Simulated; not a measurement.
# Glassy CaAl2SiO6 (130 atoms) under strain, part 2 of 4

Aim: relax glassy CaAl2SiO6 (130 atoms), then change its volume and shape to read moduli from the stress.

Kohn-Sham DFT, PBE, PAW (set soft_2), plane waves.

The cell: 26 Al, 13 Ca, 78 O and 13 Si. The quench rate of 20 K/ps is orders of magnitude faster than experiment. The starting topology of bonds comes from the classical model. The Brillouin zone is sampled at Γ only.

So far. Step 2 (Single point at the start): The r.m.s. force at the start is 1.1 eV/Å. Step 3 (Cell and atoms relaxed): The relaxation converged after 23 steps, with a largest force component of 0.040 eV/Å.

## 4. Single point at the relaxed geometry

The electronic structure is read at the final geometry, in a run of its own.

input.yaml reads:

```yaml
crystal:
  lattice:
    - [11.86329, -0.01192, -0.22923]
    - [-0.01192, 11.95708, 0.15657]
    - [-0.22923, 0.15657, 12.10648]
  atoms:
    - { symbol: Al, position: [0.77405, 0.44648, 0.07962] }
    - { symbol: Al, position: [0.44126, 0.85116, 0.48486] }
    - { symbol: Al, position: [0.34194, 0.89578, 0.11458] }
    - { symbol: Al, position: [0.23615, 0.11761, 0.25717] }
    - { symbol: Al, position: [0.01286, 0.33394, 0.17281] }
    - { symbol: Al, position: [0.175, 0.76096, 0.92821] }
    [... 118 atom lines left out ...]
    - { symbol: Si, position: [0.04404, 0.46272, 0.58254] }
    - { symbol: Si, position: [0.82257, 0.61146, 0.54128] }
    - { symbol: Si, position: [0.47336, 0.28513, 0.67087] }
    - { symbol: Si, position: [0.99787, 0.77147, 0.30909] }
    - { symbol: Si, position: [0.66836, 0.68607, 0.11574] }
    - { symbol: Si, position: [0.81968, 0.30317, 0.88338] }
kpoints:
  mp_grid: { grid: [1, 1, 1] }
hamiltonian:
  xc: pbe
scf:
  occupations: { method: fixed }
output:
  forces: true
  stress: true
  populations: true
  dos:
    method: { smearing: { sigma: 0.1 } }
    de: 0.1
    projected: { site_lists: { Al: [Al], Ca: [Ca], O: [O], Si: [Si] } }
  eigenvalues: true
  write_density: true
  write_potential: true
  volumetric_format: npy
```

Started as:

```console
$ dft run input.yaml --threads 4 --pin off --max-ram 8192MiB --backend cpu --events-out ev --progress --plain --runs-dir out
```

Numbers of over 12 decimals in the logs are rounded to 6 here.

Log:

```text
[...]
Crystal: 130 atoms, lattice volume = 1716.388 Å³
Basis set: ecut = 420 eV, 33521 PW (Γ), exchange–correlation on 160×160×162 points (8 copies of the dense FFT grid, shifted against one another)
Bands: 494, of which v1, the nominal top of the filled ones, is band 364 counted from 1 (363 counted from 0)
Symmetry: 1 space group operations
[...]
k-points: 1
[...]
SCF iter   1: F=—  HF=-90302.724633 eV  |F-HF|=—  |Δ(HF+E_count)|=         —  Δρ=1.91e-3  dr2=7.93e-2  ethr=1.77e-3  ⟨swp⟩=5.0  Hψ=1753  notcnv=0  defer=127
[...]
SCF iter   9: F=-90302.743242 eV  HF=-90302.743242 eV  |F-HF|=1.28e-8  |Δ(HF+E_count)|=   2.86e-7  Δρ=2.36e-6  dr2=8.34e-8  ethr=1.37e-11  ⟨swp⟩=22.0  Hψ=5385  notcnv=0
SCF 1 converged in 9 iterations: F = -90302.743242 eV  dr2 = 8.34e-8
[...]
SCF converged after 9 iterations
Free energy (F): -90302.743242 eV
[...]
Internal energy: -90302.743242 eV  (E = F + TS)
E sigma→0 (E₀):  -90302.743242 eV
Fermi energy:    4.430186 eV
[...]
--- Forces (eV/Å), atoms counted from 1 ---
  atom   1  Al    -0.00375011     0.00152056     0.00437623
  atom   2  Al     0.00261955     0.00902954    -0.01255553
  atom   3  Al    -0.00403658     0.00293622     0.00813773
  atom   4  Al     0.00026338     0.02607967     0.01657310
  atom   5  Al    -0.00600353     0.01099369     0.00727771
  atom   6  Al    -0.01882511    -0.01653148    -0.00270916
  atom   7  Al    -0.02029116    -0.00362006    -0.01208600
  atom   8  Al    -0.00593032    -0.00539693    -0.01118172
  atom   9  Al    -0.00416564     0.00231250     0.00600806
  atom  10  Al    -0.00407985    -0.00423576     0.00153405
  atom  11  Al     0.01476689     0.01050094     0.02030119
  atom  12  Al    -0.00118073     0.00025795     0.00220182
  atom  13  Al     0.00549428    -0.01382935     0.00163735
  atom  14  Al    -0.00754593     0.01082498    -0.02393726
[...]
atom 129  Si     0.01763581    -0.02626512    -0.01762827
  atom 130  Si     0.03969995     0.01449238     0.01190042
  max |Σ_I F_I| component: 2.39e-4 eV/Å
--- Stress (GPa, compression-positive) ---
       -0.014124       0.000089      -0.018013
        0.000084      -0.016218       0.012314
       -0.018013       0.012314       0.017098
  P = ⅓ Tr σ = -0.0044 GPa (-0.044 kbar)
--- Band table (eV) ---
[...]
--- Löwdin populations: 130 sites ---
  site symbol       q [e]
     0     Al      1.7118
     1     Al      1.6652
     2     Al      1.7429
[...]
129     Si      2.3817
  spilling = 0.011817 (of n_electrons = 728.000000)
```

Run time: 35 s. Hardware: 4 threads of Arm Neoverse V2, shared host; peak memory 2.5 GiB.

Numbers from this run:

```
free energy                                      : -90302.7432 eV
free energy per atom                             : -694.6365 eV/atom
SCF cycles                                       : 9
pressure                                         : -0.004415 GPa
r.m.s. force component                           : 0.01026 eV/Å
longest force                                    : 0.04391 eV/Å
Fermi energy                                     : 4.43 eV
gap (highest filled to lowest empty level) : 3.709 eV
spilling of the projection                       : 0.01182
```

## 5. Volume -3 %

The relaxed cell is scaled evenly and the atoms are relaxed again; the stress at the end gives one point of P(V).

input.yaml, the sections that differ from step 4:

```yaml
crystal:
  lattice:
    - [11.74345, -0.0118, -0.22691]
    - [-0.0118, 11.83629, 0.15499]
    - [-0.22691, 0.15499, 11.98418]
  atoms:
    [... the 130 atom lines of step 4 ...]
output:
  forces: true
  eigenvalues: true
  stress: true
relax:
  f_tol: 0.05
  max_steps: 70
# kpoints, hamiltonian, scf: as in step 4
```

Log:

```text
Warning: output.stress: scf.convergence.dr2_threshold = 1e-7 eV (the SCF's general default) is looser than the 1.08e-8 eV advised for a printed stress (1e-10 eV for each atom of the cell: 130, of which 108 are counted). What an SCF threshold leaves in a stress goes as its square root, and in the free energy as the threshold itself, and one threshold admits the most on a small cell: [...]
[...]
Crystal: 130 atoms, lattice volume = 1664.895 Å³
Basis set: ecut = 420 eV, 32531 PW (Γ), exchange–correlation on 160×160×162 points (8 copies of the dense FFT grid, shifted against one another)
Bands: 494, of which v1, the nominal top of the filled ones, is band 364 counted from 1 (363 counted from 0)
Symmetry: 1 space group operations
[...]
k-points: 1
[...]
SCF iter   1: F=—  HF=-90301.988515 eV  |F-HF|=—  |Δ(HF+E_count)|=         —  Δρ=2.00e-3  dr2=8.39e-2  ethr=1.77e-3  ⟨swp⟩=5.0  Hψ=1751  notcnv=0  defer=127
[...]
SCF iter   5: F=—  HF=-90302.007794 eV  |F-HF|=—  |Δ(HF+E_count)|=   6.09e-5  Δρ=8.82e-5  dr2=1.24e-4  ethr=6.20e-8  ⟨swp⟩=2.0  Hψ=742  notcnv=0  defer=128
SCF iter   6: F=-90302.007805 eV  HF=-90302.007814 eV  |F-HF|=8.95e-6  |Δ(HF+E_count)|=   2.01e-5  Δρ=4.20e-5  dr2=2.59e-5  ethr=8.59e-9  ⟨swp⟩=18.0  Hψ=3693  notcnv=0
SCF 1 converged in 6 iterations: F = -90302.007805 eV  dr2 = 2.59e-5
[...]
relax step   1: F+E_penalty+E_count = -90302.00780492 eV  Δ(F+E_penalty+E_count) = +0.000e0 eV  max|allowed force component| = 5.247e-1 eV/Å  Δτ_max = 0.0000 Å  (6 SCF iters, dr2 threshold 6.25e-5 eV, accepted)
[...]
relax step   2: F+E_penalty+E_count = -90302.21207356 eV  Δ(F+E_penalty+E_count) = -2.043e-1 eV  max|allowed force component| = 2.806e-1 eV/Å  Δτ_max = 0.0359 Å  (6 SCF iters, dr2 threshold 1.72e-5 eV, accepted)
[...]
relax step   3: F+E_penalty+E_count = -90302.32588604 eV  Δ(F+E_penalty+E_count) = -1.138e-1 eV  max|allowed force component| = 1.267e-1 eV/Å  Δτ_max = 0.0462 Å  (7 SCF iters, dr2 threshold 4.92e-6 eV, accepted)
relax step   4: F+E_penalty+E_count = -90302.26407812 eV  Δ(F+E_penalty+E_count) = +6.181e-2 eV  max|allowed force component| = 4.030e-1 eV/Å  Δτ_max = 0.2000 Å  (9 SCF iters, dr2 threshold 3.27e-6 eV, rejected (line search))
relax step   5: F+E_penalty+E_count = -90302.36742896 eV  Δ(F+E_penalty+E_count) = -4.154e-2 eV  max|allowed force component| = 9.717e-2 eV/Å  Δτ_max = 0.0930 Å  (9 SCF iters, accepted)
relax step   6: F+E_penalty+E_count = -90302.36440916 eV  Δ(F+E_penalty+E_count) = +3.020e-3 eV  max|allowed force component| = 9.682e-2 eV/Å  Δτ_max = 0.1000 Å  (9 SCF iters, rejected (line search))
relax step   7: F+E_penalty+E_count = -90302.37506838 eV  Δ(F+E_penalty+E_count) = -7.639e-3 eV  max|allowed force component| = 9.619e-2 eV/Å  Δτ_max = 0.0490 Å  (9 SCF iters, accepted)
relax step   8: F+E_penalty+E_count = -90302.37363641 eV  Δ(F+E_penalty+E_count) = +1.432e-3 eV  max|allowed force component| = 8.994e-2 eV/Å  Δτ_max = 0.0500 Å  (7 SCF iters, dr2 threshold 5.44e-6 eV, rejected (line search))
[...]
relax step   9: F+E_penalty+E_count = -90302.37806051 eV  Δ(F+E_penalty+E_count) = -2.992e-3 eV  max|allowed force component| = 4.340e-2 eV/Å  Δτ_max = 0.0244 Å  (9 SCF iters, accepted)
SCF converged after 9 iterations
Free energy (F): -90302.378061 eV
[...]
Internal energy: -90302.378061 eV  (E = F + TS)
E sigma→0 (E₀):  -90302.378061 eV
Fermi energy:    4.724711 eV
[...]
Σ components = -90302.378061   (vs F -90302.378061, Δ=0.00e0)
--- Forces (eV/Å), atoms counted from 1 ---
  atom   1  Al     0.00590553    -0.01047417    -0.01848793
  atom   2  Al    -0.00646610     0.00176903     0.00768136
  atom   3  Al    -0.02729106    -0.00452648     0.01144307
  atom   4  Al    -0.00124817     0.01627220    -0.01573409
[...]
atom 130  Si     0.01636657     0.00238850     0.00703627
  max |Σ_I F_I| component: 2.50e-4 eV/Å
--- Stress (GPa, compression-positive) ---
        2.227913      -0.257668       0.183979
       -0.257675       2.486386      -0.021307
        0.183979      -0.021308       2.286439
  P = ⅓ Tr σ = 2.3336 GPa (23.336 kbar)
--- Band table (eV) ---
[...]
--- Relaxed structure (9 steps of the walk, 6 accepted, 0 SCFs on fresh bases) ---
  F+E_penalty+E_count = -90302.37806051 eV   max|allowed force component| = 4.340e-2 eV/Å
  atoms:
    - { symbol: Al, position: [0.776446, 0.446121, 0.080189] }
    - { symbol: Al, position: [0.438702, 0.852166, 0.486400] }
    - { symbol: Al, position: [0.345135, 0.894191, 0.111977] }
    - { symbol: Al, position: [0.236842, 0.116869, 0.254838] }
[...]
- { symbol: Si, position: [0.823269, 0.305189, 0.882269] }
```

Elapsed: 3.9 min, on 4 threads; peak memory 2.4 GiB.

The program notes that the SCF threshold is loose for the stress.

The relaxation converged after 9 steps, 0.370 eV below its start, with a largest force component of 0.043 eV/Å.

Volume -3 %: the energy stands 0.365 eV above that of the reference, at a pressure of 2.33 GPa.

## 6. Volume +3 %

The relaxed cell is scaled to another volume.

input.yaml, the sections that differ from step 5:

```yaml
crystal:
  lattice:
    - [11.98076, -0.01204, -0.2315]
    - [-0.01204, 12.07547, 0.15812]
    - [-0.2315, 0.15812, 12.22635]
  atoms:
    [... the 130 atom lines of step 4 ...]
# kpoints, hamiltonian, scf, output, relax: as in step 5
```

Log:

```text
[...]
Crystal: 130 atoms, lattice volume = 1767.879 Å³
Basis set: ecut = 420 eV, 34555 PW (Γ), exchange–correlation on 162×162×180 points (8 copies of the dense FFT grid, shifted against one another)
Bands: 494, of which v1, the nominal top of the filled ones, is band 364 counted from 1 (363 counted from 0)
Symmetry: 1 space group operations
[...]
k-points: 1
[...]
SCF iter   1: F=—  HF=-90302.061657 eV  |F-HF|=—  |Δ(HF+E_count)|=         —  Δρ=1.85e-3  dr2=7.52e-2  ethr=1.77e-3  ⟨swp⟩=5.0  Hψ=1756  notcnv=0  defer=127
[...]
SCF iter   5: F=—  HF=-90302.076928 eV  |F-HF|=—  |Δ(HF+E_count)|=   8.05e-5  Δρ=8.59e-5  dr2=1.25e-4  ethr=5.78e-8  ⟨swp⟩=2.0  Hψ=731  notcnv=0  defer=128
SCF iter   6: F=-90302.076940 eV  HF=-90302.076947 eV  |F-HF|=7.27e-6  |Δ(HF+E_count)|=   1.95e-5  Δρ=3.90e-5  dr2=2.43e-5  ethr=8.59e-9  ⟨swp⟩=19.0  Hψ=3531  notcnv=0
SCF 1 converged in 6 iterations: F = -90302.076940 eV  dr2 = 2.43e-5
[...]
relax step   1: F+E_penalty+E_count = -90302.07693986 eV  Δ(F+E_penalty+E_count) = +0.000e0 eV  max|allowed force component| = 4.683e-1 eV/Å  Δτ_max = 0.0000 Å  (6 SCF iters, dr2 threshold 6.25e-5 eV, accepted)
[...]
relax step   2: F+E_penalty+E_count = -90302.26547854 eV  Δ(F+E_penalty+E_count) = -1.885e-1 eV  max|allowed force component| = 2.665e-1 eV/Å  Δτ_max = 0.0374 Å  (6 SCF iters, dr2 threshold 1.37e-5 eV, accepted)
[...]
relax step   3: F+E_penalty+E_count = -90302.36993227 eV  Δ(F+E_penalty+E_count) = -1.045e-1 eV  max|allowed force component| = 1.569e-1 eV/Å  Δτ_max = 0.0570 Å  (7 SCF iters, dr2 threshold 4.44e-6 eV, accepted)
relax step   4: F+E_penalty+E_count = -90302.39447693 eV  Δ(F+E_penalty+E_count) = -2.454e-2 eV  max|allowed force component| = 3.006e-1 eV/Å  Δτ_max = 0.2000 Å  (7 SCF iters, dr2 threshold 7.97e-6 eV, accepted)
relax step   5: F+E_penalty+E_count = -90302.41865660 eV  Δ(F+E_penalty+E_count) = -2.418e-2 eV  max|allowed force component| = 1.074e-1 eV/Å  Δτ_max = 0.0635 Å  (5 SCF iters, dr2 threshold 3.13e-5 eV, accepted)
relax step   6: F+E_penalty+E_count = -90302.44423957 eV  Δ(F+E_penalty+E_count) = -2.558e-2 eV  max|allowed force component| = 1.122e-1 eV/Å  Δτ_max = 0.2000 Å  (10 SCF iters, accepted)
relax step   7: F+E_penalty+E_count = -90302.45298487 eV  Δ(F+E_penalty+E_count) = -8.745e-3 eV  max|allowed force component| = 6.306e-2 eV/Å  Δτ_max = 0.0170 Å  (8 SCF iters, accepted)
relax step   8: F+E_penalty+E_count = -90302.44258239 eV  Δ(F+E_penalty+E_count) = +1.040e-2 eV  max|allowed force component| = 1.666e-1 eV/Å  Δτ_max = 0.0808 Å  (9 SCF iters, rejected (line search))
relax step   9: F+E_penalty+E_count = -90302.45701476 eV  Δ(F+E_penalty+E_count) = -4.030e-3 eV  max|allowed force component| = 5.254e-2 eV/Å  Δτ_max = 0.0266 Å  (9 SCF iters, accepted)
relax step  10: F+E_penalty+E_count = -90302.46495797 eV  Δ(F+E_penalty+E_count) = -7.943e-3 eV  max|allowed force component| = 4.779e-2 eV/Å  Δτ_max = 0.1000 Å  (9 SCF iters, accepted)
relax step  11: F+E_penalty+E_count = -90302.47016030 eV  Δ(F+E_penalty+E_count) = -5.202e-3 eV  max|allowed force component| = 9.561e-2 eV/Å  Δτ_max = 0.0948 Å  (9 SCF iters, accepted)
relax step  12: F+E_penalty+E_count = -90302.47402434 eV  Δ(F+E_penalty+E_count) = -3.864e-3 eV  max|allowed force component| = 1.350e-1 eV/Å  Δτ_max = 0.0451 Å  (5 SCF iters, dr2 threshold 7.56e-6 eV, accepted)
relax step  13: F+E_penalty+E_count = -90302.47091051 eV  Δ(F+E_penalty+E_count) = +3.114e-3 eV  max|allowed force component| = 8.862e-2 eV/Å  Δτ_max = 0.1110 Å  (7 SCF iters, dr2 threshold 1.82e-5 eV, rejected (line search))
relax step  14: F+E_penalty+E_count = -90302.48037113 eV  Δ(F+E_penalty+E_count) = -6.347e-3 eV  max|allowed force component| = 6.361e-2 eV/Å  Δτ_max = 0.0540 Å  (9 SCF iters, accepted)
relax step  15: F+E_penalty+E_count = -90302.47334768 eV  Δ(F+E_penalty+E_count) = +7.023e-3 eV  max|allowed force component| = 1.520e-1 eV/Å  Δτ_max = 0.0412 Å  (9 SCF iters, rejected (line search))
relax step  16: F+E_penalty+E_count = -90302.48119708 eV  Δ(F+E_penalty+E_count) = -8.259e-4 eV  max|allowed force component| = 9.008e-2 eV/Å  Δτ_max = 0.0198 Å  (9 SCF iters, accepted)
relax step  17: F+E_penalty+E_count = -90302.47073888 eV  Δ(F+E_penalty+E_count) = +1.046e-2 eV  max|allowed force component| = 1.584e-1 eV/Å  Δτ_max = 0.0500 Å  (9 SCF iters, rejected (line search))
[...]
relax step  18: F+E_penalty+E_count = -90302.48236583 eV  Δ(F+E_penalty+E_count) = -1.169e-3 eV  max|allowed force component| = 1.746e-2 eV/Å  Δτ_max = 0.0096 Å  (9 SCF iters, accepted)
SCF converged after 9 iterations
Free energy (F): -90302.482366 eV
[...]
Internal energy: -90302.482366 eV  (E = F + TS)
E sigma→0 (E₀):  -90302.482366 eV
Fermi energy:    4.154733 eV
[...]
Σ components = -90302.482366   (vs F -90302.482366, Δ=0.00e0)
--- Forces (eV/Å), atoms counted from 1 ---
  atom   1  Al    -0.00022956    -0.00828764    -0.00734231
  atom   2  Al    -0.00947852     0.00494110     0.00102657
  atom   3  Al    -0.00099609    -0.00405308    -0.00030708
  atom   4  Al     0.00180780     0.00521299    -0.00500030
[...]
atom 130  Si     0.00662303     0.00694743     0.00469102
  max |Σ_I F_I| component: 1.20e-4 eV/Å
--- Stress (GPa, compression-positive) ---
       -1.493996       0.403990      -0.493874
        0.403991      -1.870447      -0.094356
       -0.493879      -0.094357      -1.428731
  P = ⅓ Tr σ = -1.5977 GPa (-15.977 kbar)
--- Band table (eV) ---
[...]
--- Relaxed structure (18 steps of the walk, 14 accepted, 0 SCFs on fresh bases) ---
  F+E_penalty+E_count = -90302.48236583 eV   max|allowed force component| = 1.746e-2 eV/Å
  atoms:
    - { symbol: Al, position: [0.771546, 0.445844, 0.079818] }
    - { symbol: Al, position: [0.445274, 0.849278, 0.481100] }
    - { symbol: Al, position: [0.335949, 0.898329, 0.118922] }
    - { symbol: Al, position: [0.232883, 0.118759, 0.262097] }
[...]
- { symbol: Si, position: [0.815691, 0.298068, 0.884503] }
```

Run time: 8.1 min. Hardware: 4 threads; peak memory 2.6 GiB.

The relaxation converged after 18 steps, 0.405 eV below its start, with a largest force component of 0.017 eV/Å.

Volume +3 %: the energy stands 0.261 eV above that of the reference, at a pressure of -1.60 GPa.

[end of part 2 of 4]

[Logs are printed without paths, hosts, clocks, repeated set-up lines and the standing remarks that a program may print on its own settings, such as how far it seeks lower states.]

[Hosts, paths, dates, database ids (printed as entryN), source tags and the programs' standing remarks are cut or masked in the printed files.]
